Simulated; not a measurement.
# YP (model cell, started as wurtzite): phonons and vibrational spectra, part 2 of 2

How does YP (model cell, started as wurtzite) vibrate, and is this structure a minimum?

DFT PBEsol, scalar-relativistic, plane waves, PAW.

So far. Step 2 (Relaxation, k-mesh 6×6×4, smearing width 0.02 eV): Electrostatic potential energy in the ac plane at fractional y = 0.333, with atoms of Y and P within 0.2 Å of it. With pseudopotentials it is smooth inside the atoms' cores, unlike the true potential. The relaxed cell has a = 4.747, c = 5.550 Å (conventional setting).

The structure was built from a prototype and need not be the compound's stable phase.

## 3. Relaxation, k-mesh 9×9×8, smearing width 0.1 eV

The relaxation is repeated from its end, on the mesh and smearing that suit the cell and gap now reached.

input.yaml reads:

```yaml
crystal:
  lattice:
    - [4.7468439861, -3.1323e-06, 0.0]
    - [-2.3734192804, 4.1108890459, 0.0]
    - [0.0, 0.0, 5.5499374269]
  atoms:
    - { symbol: "Y", position: [0.3333333333, 0.6666666667, -0.0625002588] }
    - { symbol: "Y", position: [0.6666666667, 0.3333333333, 0.4374997412] }
    - { symbol: P, position: [0.3333333333, 0.6666666667, 0.4375002588] }
    - { symbol: P, position: [0.6666666667, 0.3333333333, 0.9375002588] }
kpoints:
  mp_grid: { grid: [9, 9, 8] }
hamiltonian:
  xc: pbesol
scf:
  occupations: { method: gaussian, width: 0.1 }
output:
  forces: true
  stress: true
  eigenvalues: true
  write_density: true
  write_potential: true
  elf: true
  volumetric_format: npy
relax:
  adjacent_minimum: "off"
  f_tol: 0.005
  max_steps: 80
  cell: { stress_tol: 0.05 }
```

Command:

```bash
$ dft run input.yaml --threads 4 --pin off --max-ram 7168MiB --backend cpu --events-out ev --progress --plain --runs-dir out
```

Numbers of over 12 decimals in the logs are rounded to 6 here.

Output:

```text
[...]
Crystal: 4 atoms, lattice volume = 108.300 Å³
Basis set: ecut = 420 eV, 2077 PW (Γ), exchange–correlation on 64×64×80 points (8 copies of the dense FFT grid, shifted against one another)
Bands: 20, of which v1, the nominal top of the filled ones, is band 16 counted from 1 (15 counted from 0)
Symmetry: 24 space group operations
[...]
--- Relaxed structure (3 steps of the walk, 2 accepted, 1 SCFs on fresh bases) ---
[...]
cell:  # Å, volume = 108.1946 Å³
    - [4.746469, -3.1320515628413226e-6, 0.0]
    - [-2.373232, 4.110564, 0.0]
    - [0.0, 0.0, 5.545409]
  atoms:
    - { symbol: Y, position: [0.333333, 0.666667, -0.0625] }
    - { symbol: Y, position: [0.666667, 0.333333, 0.437500] }
    - { symbol: P, position: [0.333333, 0.666667, 0.437500] }
    - { symbol: P, position: [0.666667, 0.333333, 0.937500] }
[key lines of the parts left out:]
SCF converged after 3 iterations
Free energy (F): -9075.796568 eV
Fermi energy:    7.337801 eV
P = ⅓ Tr σ = 0.0010 GPa (0.010 kbar)
```

Run time: 7.7 s. Hardware: 4 threads of Arm Neoverse V2, shared host; peak memory 0.47 GiB; 28 s of CPU time.

Little changed from the start: no atom moved by 0.005 Å and no cell edge by 0.1 %.

Numbers from this step:

```yaml
pressure: 9.79e-4 GPa
volume_per_atom: 27.05 Å³
```

In this step the volume went from 27.08 to 27.05 Å³/atom.

## 4. Relaxing to small forces for the phonons

Phonons need a cell at rest on their own settings, so the relaxation is repeated with tight tolerances on forces and stress, using the mesh and the filling of the phonon run that follows.

input.yaml reads:

```yaml
crystal:
  lattice:
    - [4.7464686922, -3.1321e-06, 0.0]
    - [-2.3732316337, 4.1105640318, 0.0]
    - [0.0, 0.0, 5.5454085333]
  atoms:
    - { symbol: "Y", position: [0.3333333333, 0.6666666667, -0.0625] }
    - { symbol: "Y", position: [0.6666666667, 0.3333333333, 0.4375] }
    - { symbol: P, position: [0.3333333333, 0.6666666667, 0.4375] }
    - { symbol: P, position: [0.6666666667, 0.3333333333, 0.9375] }
kpoints:
  mp_grid: { grid: [10, 10, 8] }
hamiltonian:
  xc: pbesol
scf:
  occupations: { method: methfessel_paxton, width: 0.15 }
output:
  forces: true
  stress: true
  eigenvalues: true
relax:
  adjacent_minimum: "off"
  f_tol: 0.001
  max_steps: 60
  cell: { stress_tol: 0.01 }
```

Output:

```text
[...]
Crystal: 4 atoms, lattice volume = 108.195 Å³
Basis set: ecut = 420 eV, 2077 PW (Γ), exchange–correlation on 64×64×80 points (8 copies of the dense FFT grid, shifted against one another)
Bands: 20, of which v1, the nominal top of the filled ones, is band 16 counted from 1 (15 counted from 0)
Symmetry: 24 space group operations
[...]
k-points: 70 of 800
[...]
--- Relaxed structure (1 steps of the walk, 1 accepted, 1 SCFs on fresh bases) ---
[...]
cell:  # Å, volume = 108.1946 Å³
    - [4.746469, -3.132054869870743e-6, 0.0]
    - [-2.373232, 4.110564, 0.0]
    - [0.0, 0.0, 5.5454085333]
  atoms:
    - { symbol: Y, position: [0.333333, 0.666667, -0.0625] }
    - { symbol: Y, position: [0.666667, 0.333333, 0.4375] }
    - { symbol: P, position: [0.333333, 0.666667, 0.4375] }
    - { symbol: P, position: [0.666667, 0.333333, 0.937500] }
[key lines of the parts left out:]
SCF converged after 6 iterations
Free energy (F): -9075.796456 eV
Fermi energy:    7.341926 eV
P = ⅓ Tr σ = 0.0038 GPa (0.038 kbar)
```

The job ended after 4.4 s (4 threads; peak memory 0.48 GiB; 17 s of CPU time).

Little changed from the start: no atom moved by 0.005 Å and no cell edge by 0.1 %.

Numbers from this step:

| Item | Value |
| --- | --- |
| pressure | 0.003829 GPa |

The forces vanish by symmetry and the pressure is 0.004 GPa, within the tolerances set. The cell now holds 27.05 Å³/atom. Within 0.01 Å the structure now has space group P6_3/mmc, not the P6_3mc of the start.

## 5. Response at finite wavevector

The mesh has a single point along some directions, so zone-edge points there are not solved. Linear response on a 2×2×1 q mesh gives force constants as far as a supercell of that size would.

input.yaml, the sections that differ from step 4:

```yaml
output:
  eigenvalues: true
phonons:
  method: dfpt
  qmesh: [2, 2, 1]
  temperatures: { t_max: 1000, t_step: 50 }
  qpath:
    path:
      - [[0.0, 0.0, 0.0], [0.5, 0.0, 0.0], [0.33333333, 0.33333333, 0.0], [0.0, 0.0, 0.0], [0.0, 0.0, 0.5], [0.5, 0.0, 0.5], [0.33333333, 0.33333333, 0.5], [0.0, 0.0, 0.5]]
      - [[0.5, 0.0, 0.5], [0.5, 0.0, 0.0]]
      - [[0.33333333, 0.33333333, 0.5], [0.33333333, 0.33333333, 0.0]]
    npoints: 10
# crystal, kpoints, hamiltonian, scf: as in step 4
# relax: removed
```

Output:

```text
[...]
Crystal: 4 atoms, lattice volume = 108.195 Å³
Basis set: ecut = 420 eV, 2077 PW (Γ), exchange–correlation on 64×64×80 points (8 copies of the dense FFT grid, shifted against one another)
Bands: 20, of which v1, the nominal top of the filled ones, is band 16 counted from 1 (15 counted from 0)
Symmetry: 24 space group operations
k-points: 70 of 800
[...]
SCF iter   1: F=—  HF=-9075.803753 eV  |F-HF|=—  |Δ(HF+E_count)|=         —  Δρ=3.87e-3  dr2=2.99e-2  ethr=1.77e-3  ⟨swp⟩=6.2  Hψ=7526  notcnv=0
[...]
SCF iter   9: F=-9075.796456 eV  HF=-9075.796456 eV  |F-HF|=5.46e-12  |Δ(HF+E_count)|=  1.27e-10  S|Δr|=    0.00e0  Δρ=5.03e-8  dr2=3.30e-12  ethr=1.00e-12  ⟨swp⟩=8.0  Hψ=7533  notcnv=0
SCF 1 converged in 9 iterations: F = -9075.796456 eV  dr2 = 3.30e-12
[...]
phonons: the bands overlap, so this run is a metal and interpolates without the dipole-dipole term. If the crystal is really an insulator or semiconductor, its LO-TO splitting is missing
NSCF: frozen V_eff on 70 k-points
WARN: eigensolver did not converge in 5 slots of this pass, the one above among them; of largest residual over every band (k=31): 1 band(s) unlocked (lowest unlocked band 19, counted from 0; max residual 1.54e-2 eV among the unlocked bands, 1.54e-2 eV over every band); of lowest unlocked band (k=16): band 19
[...]
DFPT response loops at q = (0, 0, 0) (fractional): preconditioner auto → Kerker (q_TF=auto, 2.227 Å⁻¹) (partly filled bands, converged f_vac=0.012); β = 1.00, the filter's whole step (`scf.mixing.beta` (0.50) is not read by the response loops under this deck's `scf.mixing.preconditioner`; to damp them name `kerker` or `kerker_dos`, under which they read `scf.mixing.beta`, and type it under 1.00, their step now; both keys bind the ground state too); Broyden in place of MSR1
[...]
SCF converged after 9 iterations
[...]
Free energy (F): -9075.796456 eV
[...]
Internal energy: -9075.796595 eV  (E = F + TS)
E sigma→0 (E₀):  -9075.796490 eV
Entropy (-TS):   0.000139 eV (0.035 meV/atom)
Fermi energy:    7.341926 eV
[...]
--- Band table (eV; the first three rows and the last of 70) ---
  k-point 0: bands = [... 12 lower, 5.1947, 5.4416, 5.4416, 7.7901, 8.4996, 8.4996, 9.0304, 10.6060]
  k-point 1: bands = [... 12 lower, 5.1721, 5.3829, 5.3829, 7.1395, 8.6894, 8.6894, 9.1801, 11.1653]
  k-point 2: bands = [... 12 lower, 5.1204, 5.2552, 5.2552, 6.1004, 9.1997, 9.1997, 9.4338, 11.3807]
  k-point 69: bands = [... 12 lower, 5.3181, 5.3181, 5.7755, 5.7755, 8.7288, 8.7288, 10.7248, 10.7248]
--- Phonons (Γ-DFPT): 4 representative perturbations + reference (Σ response iterations 12) ---
  ASR residual: 2.667e-5 → 0.000e0 eV/Å²; symmetrization residual: 7.320e-6 eV/Å²
  ASR residual per site (eV/Å²): 9.10e-6 9.10e-6 2.67e-5 2.67e-5
  Γ frequencies (cm⁻¹): 0.00 0.00 0.00 121.67 121.67 148.61 233.51 271.88 271.88 277.91 277.91 290.02
--- Phonons (arbitrary-q DFPT): 2 irreducible q on the 2×2×1 mesh ---
  q = [0.0000, 0.0000, 0.0000] (star 1, of the zone-centre solve; hermiticity 1.97e-6, symmetrization 3.74e-8): -0.00 -0.00 0.00 121.67 121.67 148.61 233.51 271.88 271.88 277.91 277.91 290.02
  q = [0.0000, -0.5000, 0.0000] (star 3, 6 solved perturbations in 1350 linear systems a pass and spin channel, the states on 260 of 800 k-point pairs; hermiticity 2.40e-5, symmetrization 6.10e-6): 25.24 93.00 125.92 131.26 155.40 175.42 256.89 270.33 279.22 280.25 282.92 284.34
  sum rule: each row above includes the acoustic sum rule's correction from the zone centre's row sums; it moved no ω² by more than (0.48 cm⁻¹)²
  mesh force constants: q→R imaginary residual 1.18e-17; ASR residual 2.667e-5 → 0.000e0 eV/Å²; symmetrization residual 9.770e-15 eV/Å²
  interpolated dispersion: 93 rows × 12 modes
  density of states and harmonic sums: on the 16×16×11 q-mesh, interpolated from the force constants of a 2×2×1 supercell (no non-analytic term)
  largest difference from the sums on the solved wave vectors: F 8.09e-2 eV, S 1.45e-4 and C_V 6.45e-5 eV/K
  zero-point energy: 0.146358 eV/cell   skipped modes (ω ≤ 0): 3   left out of the sums: 8.88e-5 of the cell's modes: C_V's classical limit lies that fraction below 3 k_B per atom; for a crystal, a wire or a layer, F and S can be off by more, and a phonons.interpolated_qmesh denser along its periods is the remedy for the sampling
```

Elapsed: 88 s, on 4 threads; peak memory 1.5 GiB; 5.7 min of CPU time.

The column dr2 measures how far the density is from self-consistency, as an energy; F and HF (Harris–Foulkes) agree once it is small.

This step gave:

```
sum-rule residual before enforcement                          : 2.67e-5 eV/Å²
point group                                                   : 6/mmm
highest optical mode at the zone centre (no LO-TO term)       : 290.0 cm⁻¹
lowest optical zone-centre mode                               : 121.7 cm⁻¹
lowest mode on the q mesh (acoustic modes at Γ apart)         : 25.24 cm⁻¹
highest frequency at a solved wavevector (no LO-TO term at Γ) : 290.0 cm⁻¹
```

Frequencies (cm⁻¹) solved at each irreducible wavevector; negative means imaginary. Frequencies by wavevector, by row:

| q in reciprocal lattice units | star | mode 1 | mode 2 | mode 3 | mode 4 | mode 10 | mode 11 | mode 12 |
| --- | --- | --- | --- | --- | --- | --- | --- | --- |
| 0 0 0 | 1 | 0 | 0 | 0 | 121.7 | 277.9 | 277.9 | 290 |
| 0 -0.5 0 | 3 | 25.2 | 93 | 125.9 | 131.3 | 280.2 | 282.9 | 284.3 |

Symmetry leaves 2 wavevectors to solve. The lowest mode among them, the acoustic zeros apart, lies at q = (0, -0.5, 0) and is real, 25.2 cm⁻¹.

## 6. What came out

| Item | Value |
| --- | --- |
| space group after relaxation (within 0.01 Å) | P6_3/mmc |
| volume per atom | 27.0 Å³ |
| electronic character | no gap on this mesh |
| highest optical mode at the zone centre (no LO-TO term) | 290 cm⁻¹ |
| lowest optical zone-centre mode | 122 cm⁻¹ |
| lowest mode on the q mesh (acoustic modes at Γ apart) | 25.2 cm⁻¹ |
| imaginary modes on the 2×2×1 q mesh | none |

What this shows: The structure is a minimum as far as tested: no mode is imaginary at the 2 irreducible wavevectors of the 2×2×1 mesh, and the softest away from the acoustic zeros lies at 25 cm⁻¹. The optical modes at Γ span 122 to 290 cm⁻¹. The q mesh is too sparse to interpolate, so only the solved wavevectors are given. The relaxed cell left the space group of the starting entry, even within 0.1 Å, so it may not be the phase that the entry, or a measurement on it, describes. With no gap, or one that is small against the smearing, the frequencies hang on the k mesh and the smearing, most of all near Kohn anomalies. A semilocal functional can close a gap that the real compound would have, so the metallic treatment may be an artefact of the level. A phonon run warned that its eigensolver left some bands unconverged in a pass. The starting cell was built on a prototype and not taken from a measurement, so the phase need not exist. These are harmonic frequencies at zero temperature: anharmonic shifts, linewidths and thermal expansion are left out.

[Logs are printed without paths, hosts, clocks, repeated set-up lines and the standing remarks that a program may print on its own settings, such as how far it seeks lower states.]

[Hosts, paths, dates, database ids (printed as entryN), source tags and the programs' standing remarks are cut or masked in the printed files.]
